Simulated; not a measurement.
**Decaying states in the gap of Sr4As2Se**

Wanted: the relaxed cell of Sr4As2Se, its band edges and its decay constants. It is built by putting Sr for Ca, Se for O in the Ca4As2O structure of space group I4/mmm, with the volume rescaled by atomic radii. The parent structure comes from the Materials Project.

Main program and level: unnamed code; r2SCAN DFT, plane waves, PAW files, in the first sound run; inputs show where later runs differ.

Report form: the programs' logs are mostly left out.

The structure was built from a prototype and need not be the compound's stable phase.

## (1) The starting structure

It takes space group I4/mmm (No. 139, tetragonal). The conventional cell has a = 4.869 Å, b = 4.869 Å, c = 16.499 Å, α = 90.00°, β = 90.00°, γ = 90.00°. Nearest to Sr lie 1 Se at 2.83 Å and 5 As at 3.16 to 3.49 Å. Nearest to Sr lie 2 Se at 2.43 Å and 4 As at 3.32 Å. As has 9 Sr at 3.16 to 3.49 Å nearest. Nearest to Se lie 6 Sr at 2.43 to 2.83 Å. It derives from Ca4As2O. Sr for Ca, Se for O in the Ca4As2O structure of space group I4/mmm. Farther neighbours and most contacts between anions are not listed.

## (2) Cell and atoms at rest

The substituted atoms don't fit the parent's cell, so cell and atoms relax together. A small smearing keeps the run stable in case the gap closes on the way.

input.yaml reads:

```yaml
crystal:
  lattice:
    - [-2.434284453, 2.434284453, 8.2496564001]
    - [2.434284453, -2.434284453, 8.2496564001]
    - [2.434284453, 2.434284453, -8.2496564001]
  atoms:
    - { symbol: Sr, position: [0.6713968, 0.6713968, 0.0] }
    - { symbol: Sr, position: [0.3286032, 0.3286032, 0.0] }
    - { symbol: Sr, position: [0.0, 0.5, 0.5] }
    - { symbol: Sr, position: [0.5, 0.0, 0.5] }
    - { symbol: As, position: [0.86314396, 0.86314396, 0.0] }
    - { symbol: As, position: [0.13685604, 0.13685604, 0.0] }
    - { symbol: Se, position: [0.5, 0.5, 0.0] }
kpoints:
  mp_grid: { grid: [6, 6, 6] }
scf:
  occupations: { method: gaussian, width: 0.03 }
hamiltonian:
  xc: r2scan
output:
  forces: true
  stress: true
relax:
  f_tol: 0.02
  max_steps: 60
  cell: {}
```

The run is started by

```
$ dft run input.yaml --threads 2 --pin off --max-ram 4096MiB --backend cpu --events-out ev --progress --plain --runs-dir out
```

Wall time 2.9 min (2 threads of AMD EPYC 7R13 (Zen 3), shared host); peak memory 1.4 GiB; 5.7 min of CPU time.

Relaxation path:

```tsv
step	energy less that of the first step (eV)	largest force component (eV/Å)	pressure (GPa)	volume (Å³)
1	0.0000	1.7949	17.29	195.54
2	-2.3303	0.8569	7.85	217.78
3	-3.3690	0.2684	2.56	238.13
4	-3.5809	0.0436	0.67	249.08
5	-3.5798	0.3206	-0.01	254.20
6	-3.6020	0.0326	0.25	252.01
7	-3.6047	0.0125	0.03	253.67
8	-3.6048	0.0037	0.00	253.92
9*	-3.6131	0.0038	0.01	253.92
```

Relaxation steps marked * repeat the geometry before them on a plane-wave basis chosen anew for their cell, so energy and pressure can jump there. Relaxation step 5 was tried and not accepted.

Forces are held to the 16 operations that the run works with; a distortion that breaks them can't arise in this run.

```tsv
cell as run	before	after	change
a (Å)	8.939	9.113	+1.9 %
b (Å)	8.939	9.113	+1.9 %
c (Å)	8.939	9.113	+1.9 %
α (°)	148.40	144.50	-2.6 %
β (°)	148.40	144.50	-2.6 %
γ (°)	45.30	51.09	+12.8 %
volume (Å³/atom)	27.93	36.27	+29.9 %
```

The atoms that moved most (Å, as changes of fractional coordinates times the final cell):

```tsv
atom	dx	dy	dz	length
Sr1	0.000	0.000	0.281	0.281
Sr2	0.000	0.000	-0.281	0.281
As6	0.000	0.000	-0.141	0.141
As5	0.000	0.000	0.141	0.141
```

Numbers from this step:

```
free energy  : -29436.8628 eV
Fermi energy : 6.610 eV
pressure     : 0.007613 GPa
```

The largest force component on a free atom ends at 0.0038 eV/Å.

## (3) Band edges

The energy window and the wavevectors of the next steps follow from the band edges, so these are searched first, off the mesh as well.

input.yaml reads:

```yaml
crystal:
  lattice:
    - [-2.7785677015, 2.7785677015, 8.222275233]
    - [2.7785677015, -2.7785677015, 8.222275233]
    - [2.7785677015, 2.7785677015, -8.222275233]
  atoms:
    - { symbol: Sr, position: [0.6885061909, 0.6885061909, 0.0] }
    - { symbol: Sr, position: [0.3114938091, 0.3114938091, 0.0] }
    - { symbol: Sr, position: [0.0, 0.5, 0.5] }
    - { symbol: Sr, position: [0.5, 0.0, 0.5] }
    - { symbol: As, position: [0.8717192808, 0.8717192808, 0.0] }
    - { symbol: As, position: [0.1282807192, 0.1282807192, 0.0] }
    - { symbol: Se, position: [0.5, 0.5, 0.0] }
kpoints:
  mp_grid: { grid: [8, 8, 8] }
  band_path: { path: [VBM, CBM], npoints: 30 }
scf:
  occupations: { method: fixed }
hamiltonian:
  xc: r2scan
output:
  eigenvalues: true
  write_potential: true
  write_density: true
  volumetric_format: npy
  elf: true
```

The job ended after 87 s (2 threads; peak memory 2.2 GiB).

Numbers from this step:

* free energy: -29436.8634 eV
* Fermi energy: 6.326 eV
* gap on the k-mesh: 0.5674 eV
* gap on path: 0.5674 eV, by band count; negative where bands overlap
* direct gap on path: 0.5674 eV
* edge places on path: 0, 0 1/A along the path

Levels at VBM (eV): -3.67, -2.68, -2.68, -2.11, -0.96, -0.96, -0.37, -0.37, 0.00, 0.57, 1.48, 1.53, 2.11, 2.11, 2.37, 3.01, 3.32, 3.36.

Electrostatic potential energy in the ac plane of the conventional cell at fractional y = 0.000, with atoms of Sr and As and Se within 0.2 Å of it. With pseudopotentials it is smooth inside the atoms' cores, unlike the true potential.

Values in eV, 24 rows by 15 columns, each cell a mean:
```
  10   10   10    7    2  -14  -59  -85  -75  -31   -3    5    9   10   10
  -1    2    7    9    7    4   -1   -5   -3    2    6    8    8    4    0
   7   -1   -5    7    9    9    8    7    8    9    9    9    1   -6    5
   6   -2   -4    7   10   10   10   10   10   10   11    9    2   -6    3
   0    3    7   10   10   10   10   10   10   10   10   10    9    5    1
   1    3    6    8    9    9    9    9    9    9    9    8    7    4    2
 -64  -39   -8    2    6    8    9   10    9    9    7    4   -2  -23  -57
-103  -82  -21   -1    5    8    9   10    9    9    7    3   -8  -53 -100
 -36  -19   -3    3    7    8    9    9    9    9    7    5    0  -11  -30
   4    5    6    7    7    7    6    6    6    7    7    7    6    5    4
  -5   -2    5    7    5    0   -8  -17  -13   -3    3    6    6    1   -5
  -3   -9   -8    3    0  -19  -75  -99  -92  -42   -5    3   -2  -12   -5
  -6  -10   -6    4    1  -14  -59  -85  -75  -31   -3    4    0  -11   -8
  -1    3    6    7    6    3   -1   -5   -3    1    5    7    7    5    0
   1    2    5    6    7    7    7    7    7    7    7    7    6    3    1
 -60  -35   -8    2    6    8    9    9    9    9    7    4   -2  -20  -53
-103  -82  -22   -1    5    8    9   10    9    9    7    3   -8  -54 -101
 -41  -22   -4    4    7    8    9    9    9    9    8    5    0  -12  -35
   4    5    7    9    9   10   10   10   10   10    9    9    8    6    5
  -3   -1    6   10   11   10   10   10   10   10   11   10    8    2   -3
   9    1   -6    7   10   10   10    9    9   10   10    9    0   -6    8
   2   -4   -2    7    9    8    7    6    6    8    9    9    3   -6    0
   4    6    8    8    6    1   -8  -17  -13   -2    4    8    9    7    5
  11   11    9    7    1  -19  -75  -99  -92  -42   -5    5    9   10   11
```
Columns run along a (5.6 Å; values clipped at the 3rd and 97th percentile), rows up along c (16.4 Å), edges of the conventional cell, whose origin can differ from the input's. Atoms in or near the plane, at fractional coordinates: Sr at (0.00, 0.69), Sr at (0.00, 0.31), Sr at (0.50, 0.00), Sr at (0.50, 0.50), As at (0.00, 0.87), As at (0.00, 0.13), Se at (0.00, 0.50).

Valence density in the ac plane of the conventional cell at fractional y = 0.000, with atoms of Sr and As and Se within 0.2 Å of it. It is the smooth field of the valence electrons, not physical close to the nuclei.

Ten steps, logarithmic in the rise over the least value, from '_' (0 e/Å³) to '@' (21 e/Å³), each cell a mean:
```
________..--++++++==::________
--::....__....::::..____..::::
@@**--..______________..::++%%
%%**--..______________..::==%%
::::..__________________....::
....______________________....
++==::__________________..--==
++++--..________________::++++
==--::__________________..--==
....________________________..
--::....__..::----::____..::--
@@##--::..--++++++==::..::++@@
%%**--....--++++++==::..::==##
::::..______..::::..____....::
....________________________..
++==::__________________..--==
++++--..________________::++++
==--::__________________..--==
....______________________....
--::....________________..::--
@@##--..______________..::++@@
%%++::..______________..::==##
::....____..::----::____......
________..--++++++==::________
```
Columns run along a (5.6 Å), rows up along c (16.4 Å), edges of the conventional cell, whose origin can differ from the input's. Atoms in or near the plane, at fractional coordinates: Sr at (0.00, 0.69), Sr at (0.00, 0.31), Sr at (0.50, 0.00), Sr at (0.50, 0.50), As at (0.00, 0.87), As at (0.00, 0.13), Se at (0.00, 0.50).

ELF in the ac plane of the conventional cell at fractional y = 0.000, with atoms of Sr and As and Se within 0.2 Å of it. It is the smooth field of the valence electrons, not physical close to the nuclei.

Values, 24 rows by 15 columns, each cell a mean:
```
0.43 0.40 0.30 0.10 0.24 0.72 0.79 0.57 0.68 0.80 0.47 0.09 0.21 0.37 0.42
0.70 0.73 0.72 0.54 0.21 0.19 0.40 0.52 0.47 0.29 0.16 0.39 0.67 0.73 0.71
0.31 0.48 0.67 0.72 0.60 0.31 0.10 0.04 0.06 0.20 0.47 0.70 0.70 0.58 0.35
0.34 0.49 0.66 0.71 0.65 0.48 0.23 0.09 0.14 0.37 0.59 0.70 0.70 0.59 0.38
0.68 0.69 0.70 0.68 0.58 0.40 0.19 0.08 0.12 0.30 0.51 0.64 0.70 0.70 0.68
0.35 0.31 0.24 0.22 0.22 0.16 0.09 0.06 0.07 0.12 0.20 0.22 0.23 0.28 0.35
0.69 0.76 0.60 0.19 0.03 0.03 0.05 0.06 0.06 0.04 0.03 0.08 0.43 0.72 0.71
0.28 0.73 0.82 0.38 0.03 0.03 0.07 0.08 0.07 0.05 0.02 0.16 0.69 0.83 0.48
0.73 0.68 0.45 0.12 0.02 0.04 0.06 0.07 0.07 0.05 0.03 0.05 0.29 0.61 0.72
0.30 0.27 0.21 0.12 0.04 0.03 0.05 0.07 0.06 0.03 0.03 0.08 0.18 0.25 0.30
0.74 0.75 0.72 0.44 0.09 0.27 0.58 0.68 0.64 0.42 0.11 0.23 0.65 0.75 0.74
0.33 0.63 0.79 0.54 0.22 0.71 0.74 0.38 0.58 0.82 0.41 0.30 0.75 0.74 0.43
0.46 0.68 0.79 0.53 0.18 0.65 0.79 0.57 0.68 0.78 0.35 0.29 0.74 0.77 0.55
0.68 0.68 0.63 0.38 0.07 0.15 0.40 0.52 0.47 0.27 0.07 0.20 0.56 0.67 0.68
0.31 0.25 0.15 0.07 0.03 0.03 0.03 0.04 0.04 0.03 0.03 0.05 0.11 0.21 0.30
0.72 0.77 0.60 0.19 0.02 0.04 0.07 0.08 0.07 0.06 0.03 0.07 0.43 0.73 0.74
0.27 0.73 0.82 0.39 0.03 0.03 0.06 0.08 0.07 0.05 0.02 0.16 0.70 0.83 0.47
0.69 0.66 0.45 0.14 0.04 0.04 0.05 0.06 0.06 0.05 0.04 0.06 0.29 0.59 0.69
0.38 0.36 0.35 0.35 0.32 0.22 0.11 0.06 0.08 0.17 0.29 0.35 0.35 0.35 0.37
0.66 0.70 0.73 0.71 0.61 0.44 0.21 0.09 0.14 0.34 0.54 0.68 0.73 0.71 0.67
0.26 0.43 0.64 0.71 0.66 0.47 0.21 0.08 0.13 0.36 0.59 0.71 0.68 0.55 0.29
0.41 0.56 0.69 0.72 0.52 0.23 0.09 0.07 0.07 0.14 0.38 0.67 0.72 0.64 0.46
0.71 0.71 0.66 0.41 0.16 0.31 0.58 0.68 0.64 0.44 0.17 0.27 0.59 0.71 0.71
0.29 0.27 0.19 0.07 0.30 0.78 0.74 0.38 0.58 0.83 0.56 0.08 0.12 0.25 0.29
```
Columns run along a (5.6 Å), rows up along c (16.4 Å), edges of the conventional cell, whose origin can differ from the input's. Atoms in or near the plane, at fractional coordinates: Sr at (0.00, 0.69), Sr at (0.00, 0.31), Sr at (0.50, 0.00), Sr at (0.50, 0.50), As at (0.00, 0.87), As at (0.00, 0.13), Se at (0.00, 0.50).

The searched edges give 0.567 eV, as on the mesh.

## (4) Decaying states in the gap

This step: r2SCAN DFT, plane waves, PAW files; complex bands by layer matching along the plane's normal.

The same crystal is laid in a cell whose first two vectors span the (001) plane (indices of the standard conventional cell, whose axes can be ordered otherwise than in the bulk input). At fixed energy and wavevector in the plane the solver finds all kz, real and complex. A few wavevectors are listed, (0, 0) and (0.5, 0) in units of the plane's reciprocal vectors; the slowest state needn't be among them.

input.yaml reads:

```yaml
crystal:
  lattice:
    - [5.557135403, 0.0, 0.0]
    - [0.0, 5.557135403, 0.0]
    - [2.778567702, 2.778567702, 8.222275233]
  atoms:
    - { symbol: Sr, position: [0.3114938091, 0.3114938091, 0.3770123818] }
    - { symbol: Sr, position: [0.6885061909, 0.6885061909, 0.6229876182] }
    - { symbol: Sr, position: [0.5, 0.0, 0.0] }
    - { symbol: Sr, position: [0.0, 0.5, 0.0] }
    - { symbol: As, position: [0.1282807192, 0.1282807192, 0.7434385616] }
    - { symbol: As, position: [0.8717192808, 0.8717192808, 0.2565614384] }
    - { symbol: Se, position: [0.5, 0.5, 0.0] }
kpoints:
  mp_grid: { grid: [4, 4, 4] }
scf:
  occupations: { method: fixed }
hamiltonian:
  xc: r2scan
output:
  eigenvalues: true
  transmission:
    leads: [[0, 0]]
    kpoints: [[0.0, 0.0], [0.5, 0.0]]
    e_range: [-1.0, 1.57]
    de: 0.05
```

Wall time 2.5 min (2 threads); peak memory 1.8 GiB; 4 min of CPU time.

This step gave:

| Quantity | Value |
| --- | --- |
| free energy | -29436.8551 eV |
| Fermi energy | 6.329 eV |
| gap on the k-mesh | 0.5656 eV |
| level to which the leads are filled | 0.2828 eV from the Fermi level |
| decay constant at the filling level, zone centre | 0.06265 Å⁻¹ |
| decay constant at the filling level, slowest listed point | 0.0626 Å⁻¹ |

K parallel (0, 0); values up to 1.5 1/Å, a degenerate pair printed once or twice; energies at which all values exceed this have no row. Im kz of the slowest decaying states against energy, zero at the highest filled level on the SCF mesh:

```tsv
energy (eV)	decay 1 (Å⁻¹)	decay 2 (Å⁻¹)	decay 3 (Å⁻¹)	decay 4 (Å⁻¹)
-1.00	0.0747	0.139	0.456	0.639
-0.90	0.174	0.338	0.625	0.645
-0.80	0.191	0.366	0.612	0.631
-0.70	0.203	0.367	0.599	0.616
-0.60	0.212	0.246	0.451	0.585
-0.50	0.0101	0.219	0.505	0.571
-0.40	0.225	0.537	0.557	0.568
-0.30	0.151	0.229	0.542	0.551
-0.20	0.208	0.231	0.528	0.533
-0.10	0.233	0.238	0.513	0.514
0.00	0.00162	0.234	0.258	0.495
0.10	0.0466	0.233	0.271	0.475
0.20	0.0591	0.232	0.280	0.454
0.35	0.0615	0.229	0.288	0.419
0.45	0.0520	0.225	0.291	0.394
0.55	0.0216	0.221	0.291	0.368
0.65	0.215	0.290	0.338	0.399
0.75	0.209	0.288	0.305	0.384
0.85	0.201	0.268	0.284	0.370
0.95	0.192	0.223	0.278	0.358
1.05	0.165	0.182	0.272	0.346
1.15	0.0617	0.171	0.264	0.335
1.25	0.160	0.254	0.326	0.372
1.35	0.150	0.243	0.295	0.317
1.45	0.143	0.147	0.230	0.310
1.55	0.0400	0.0811	0.155	0.216
```

K parallel (0, 0). Re kz of states that move upwards against energy, zero at the highest filled level on the SCF mesh:

```tsv
energy (eV)	channel 1 (Å⁻¹)	channel 2 (Å⁻¹)	channel 3 (Å⁻¹)
-1.00	-0.347	-0.347	-
-0.95	-0.331	-	-
-0.85	-0.263	-	-
-0.80	-0.243	-	-
-0.70	-0.210	-	-
-0.65	-0.196	-	-
-0.60	-0.182	-	-
-0.50	-0.157	-	-
-0.45	-0.203	-0.203	-0.144
-0.40	-0.132	-0.104	-0.104
-0.30	-0.108	-	-
-0.25	-0.0955	-	-
-0.15	-0.0694	-	-
-0.10	-0.0548	-	-
-0.05	-0.0373	-	-
0.00	-	-	-
0.05	-	-	-
0.10	-	-	-
0.15	-	-	-
0.25	-	-	-
0.30	-	-	-
0.40	-	-	-
0.45	-	-	-
0.50	-	-	-
0.60	0.0339	-	-
0.65	0.0560	-	-
0.70	0.0743	-	-
0.80	0.108	-	-
0.85	0.124	-	-
0.95	0.157	-	-
1.00	0.174	-	-
1.05	0.192	-	-
1.15	0.229	-	-
1.20	-0.290	0.249	-
1.25	-0.237	0.269	-
1.35	-0.161	0.316	-
1.40	-0.128	0.342	-
1.50	-0.0559	0.171	-
1.55	-0.354	-	-
```

K parallel (0.5, 0); values up to 1.5 1/Å, a degenerate pair printed once or twice; energies at which all values exceed this have no row. Im kz of the slowest decaying states against energy, zero at the highest filled level on the SCF mesh:

```tsv
energy (eV)	decay 1 (Å⁻¹)	decay 2 (Å⁻¹)	decay 3 (Å⁻¹)	decay 4 (Å⁻¹)
-1.00	0.117	0.314	0.467	0.838
-0.90	0.138	0.178	0.475	0.824
-0.80	0.144	0.271	0.483	0.809
-0.70	0.141	0.371	0.492	0.794
-0.60	0.125	0.421	0.500	0.778
-0.50	0.0876	0.455	0.507	0.762
-0.40	0.480	0.515	0.744	1.08
-0.30	0.101	0.500	0.523	0.726
-0.20	0.147	0.518	0.530	0.706
-0.10	0.174	0.533	0.538	0.685
0.00	0.193	0.547	0.547	0.663
0.10	0.207	0.556	0.561	0.639
0.20	0.219	0.565	0.576	0.614
0.35	0.231	0.576	0.577	0.606
0.45	0.238	0.552	0.584	0.642
0.55	0.243	0.529	0.587	0.777
0.65	0.247	0.507	0.589	0.649
0.75	0.250	0.487	0.588	0.595
0.85	0.252	0.467	0.561	0.585
0.95	0.253	0.448	0.534	0.580
1.05	0.253	0.429	0.510	0.575
1.15	0.252	0.410	0.486	0.568
1.25	0.250	0.390	0.463	0.560
1.35	0.246	0.371	0.439	0.551
1.45	0.241	0.350	0.414	0.541
1.55	0.232	0.330	0.386	0.530
```

At the listed wavevectors the last open channel is at -0.05 eV and the next at +0.60 eV on the grid. At +0.30 eV, the grid energy nearest the filling level (the middle of the gap on the SCF mesh), the slowest state at the listed wavevectors decays with κ = 0.0626 Å⁻¹, its amplitude falling by e over 16 Å. Through 1 nm of this crystal that state's transmission falls by exp(−2 × 0.0626 Å⁻¹ × 10 Å) = 0.29.

## (5) Band edges at another level

This step: r2SCAN DFT, plane waves, JTH PAW files.

The edges again with JTH files, at the same atoms.

input.yaml reads:

```yaml
crystal:
  lattice:
    - [-2.7785677015, 2.7785677015, 8.222275233]
    - [2.7785677015, -2.7785677015, 8.222275233]
    - [2.7785677015, 2.7785677015, -8.222275233]
  atoms:
    - { symbol: Sr, position: [0.6885061909, 0.6885061909, 0.0] }
    - { symbol: Sr, position: [0.3114938091, 0.3114938091, 0.0] }
    - { symbol: Sr, position: [0.0, 0.5, 0.5] }
    - { symbol: Sr, position: [0.5, 0.0, 0.5] }
    - { symbol: As, position: [0.8717192808, 0.8717192808, 0.0] }
    - { symbol: As, position: [0.1282807192, 0.1282807192, 0.0] }
    - { symbol: Se, position: [0.5, 0.5, 0.0] }
kpoints:
  mp_grid: { grid: [8, 8, 8] }
  band_path: { path: [VBM, CBM], npoints: 30 }
scf:
  occupations: { method: fixed }
hamiltonian:
  xc: r2scan
  pseudopotentials: { kind: paw, source: jth }
output:
  eigenvalues: true
```

The job ended after 5.1 s (2 threads; peak memory 0.42 GiB).

The input was rejected at the start.

## (6) Summary of results

```json
{"band gap": "0.567 eV", "least decay constant at mid-gap, normal to (001)": "0.0626 Å⁻¹"}
```

What this shows: With r2SCAN, the slowest decay at the wavevectors tried is κ = 0.0626 Å⁻¹, normal to (001). Through such a film the transmission near mid-gap falls as exp(−2κd), a factor of ten every 18 Å. A free electron under a barrier of half the gap would need a mass of 0.053 mₑ to decay at this rate. The compound is made up by substitution; its stability against other phases and against distortions of the cell's symmetry was not tested. r2SCAN still narrows gaps, if less than LDA and GGA do, so real decay constants are likely larger.

[Logs are printed without paths, hosts, clocks, repeated set-up lines and the standing remarks that a program may print on its own settings, such as how far it seeks lower states.]

[Hosts, paths, dates, database ids (printed as entryN), source tags and the programs' standing remarks are cut or masked in the printed files.]

[New means built here by substitution; the compound itself may be known and measured.]
